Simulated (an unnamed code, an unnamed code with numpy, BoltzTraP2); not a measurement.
# NaLiH2 (invented, CuAu-ordered zincblende type): |S| of electrons against n = N_ionised, fitted and tested on a withheld row

System: NaLiH2 (invented, CuAu-ordered zincblende type), 1 Li, 1 Na and 2 H in the cell, space group P-4m2. Cell as run: a = 3.374, b = 3.374, c = 4.756 Å, angles 90.0, 90.0, 90.0°, 4 atoms. From the study “NaLiH2 (invented, CuAu-ordered zincblende type): polar coupling, polarons and model mobilities”.

Method: DFT PBE, scalar-relativistic, plane waves, PAW (unnamed code). Settings shared by all rows: cutoff 420 eV. The relaxation-time mobilities include in-scattering, computed again from the inputs after a first pass without it. The continuum model cannot tell whether a carrier traps itself on a few atoms, as holes do in many halides and oxides. Two models stand side by side: the polaron model dresses the carrier and counts polar modes alone, while the relaxation-time model keeps the bare mass and adds acoustic and impurity scattering, so their mobilities need not agree. Hellwarth's formula also reads low where kT is well under the phonon energy, by about 3kT/2ħω. These are closed-form models on parabolic, isotropic bands, good for trends.

Parabolic valleys; elastic rates added, polar scattering with in-scattering (Rode's ladder).

The table, with one value held back:

```csv
n = N_ionised (cm⁻³),|S| of electrons (μV/K)
1.000e15,1161
1.000e16,967
1.000e17,?
1.000e18,602
1.000e19,402
1.000e20,184
```

**Question.** What |S| of electrons should the row at n = N_ionised = 1.000e17 cm⁻³ hold? Fit a suitable law to the other rows.

**Law.** For a non-degenerate semiconductor the Seebeck coefficient moves by (k/e) ln 10 = 198 μV/K for each decade of carriers, a straight line in log10 n. Only rows with |S| over 200 μV/K (a picked bound, near the onset of degeneracy) and past any maximum of |S| are used. In symbols, S = c0 + c1 log10 n, with |S| of electrons in μV/K.

**Fit.** Least squares on 4 rows: the means are 17 for log10 n and 783 for the value; the sums about the means are Sxx = 10 and Sxy = -1883. So c1 = Sxy/Sxx = -188.3 and c0 = 783 − c1 × 17 = 3984.1.

```
n = N_ionised (cm⁻³)  log10 n  computed     fit  computed − fit
            1.000e15       15      1161  1159.6             1.4
            1.000e16       16       967   971.3            -4.3
            1.000e18       18       602   594.7             7.3
            1.000e19       19       402   406.4            -4.4
```

The slope is -188 μV/K a decade, 95 % of the non-degenerate 198.

**Prediction.** At n = N_ionised = 1.000e17 cm⁻³, log10 n = 17, so the law predicts 783.0 μV/K. The computed value is 782 μV/K, 1.0 below the prediction (0.1 % of it). The row lies between fitted rows, so this is an interpolation. The miss is smaller than the rms residual of the fit, 4.8.

Measured cost of this study's runs, whether or not they are used above (PBE, NaLiH2, 4 atoms), all on 2 threads of Arm Neoverse V2, shared host:

| program | run | k-mesh | cutoff | dense mesh | runs | wall time |
| --- | --- | --- | --- | --- | --- | --- |
| unnamed code | SCF | 6×6×4 | 420 eV | – | 4 | 0.71 to 1.4 s each |
| unnamed code | cell relaxation | 6×6×6 | 420 eV | – | 1 | 7.1 s |
| unnamed code | cell relaxation | 8×8×6 | 420 eV | – | 2 | 2.9 to 9.4 s each |
| unnamed code | SCF, dense-mesh levels and bands, from a saved state | 8×8×6 | 420 eV | 18×18×12 | 1 | 9.2 s |
| unnamed code | SCF and states at listed k-points, from a saved state | 8×8×6 | 420 eV | – | 3 | 2.2 to 4.5 s each |
| BoltzTraP2 | BoltzTraP2 interpolation and integration | – | – | 18×18×12 | 1 | 5 s |
| unnamed code | relaxation of atoms and states at listed k-points | 6×6×4 | 420 eV | – | 6 | 2.6 to 5 s each |
| unnamed code | DFPT phonons | 8×8×6 | 420 eV | – | 1 | 33 s |

[Launcher and loader lines and one remark on files are left out of these logs.]

[Logs are printed without paths, hosts, clocks, repeated set-up lines and the standing remarks that a program may print on its own settings, such as how far it seeks lower states.]

[Hosts, paths, dates, database ids (printed as entryN), source tags and the programs' standing remarks are cut or masked in the printed files.]
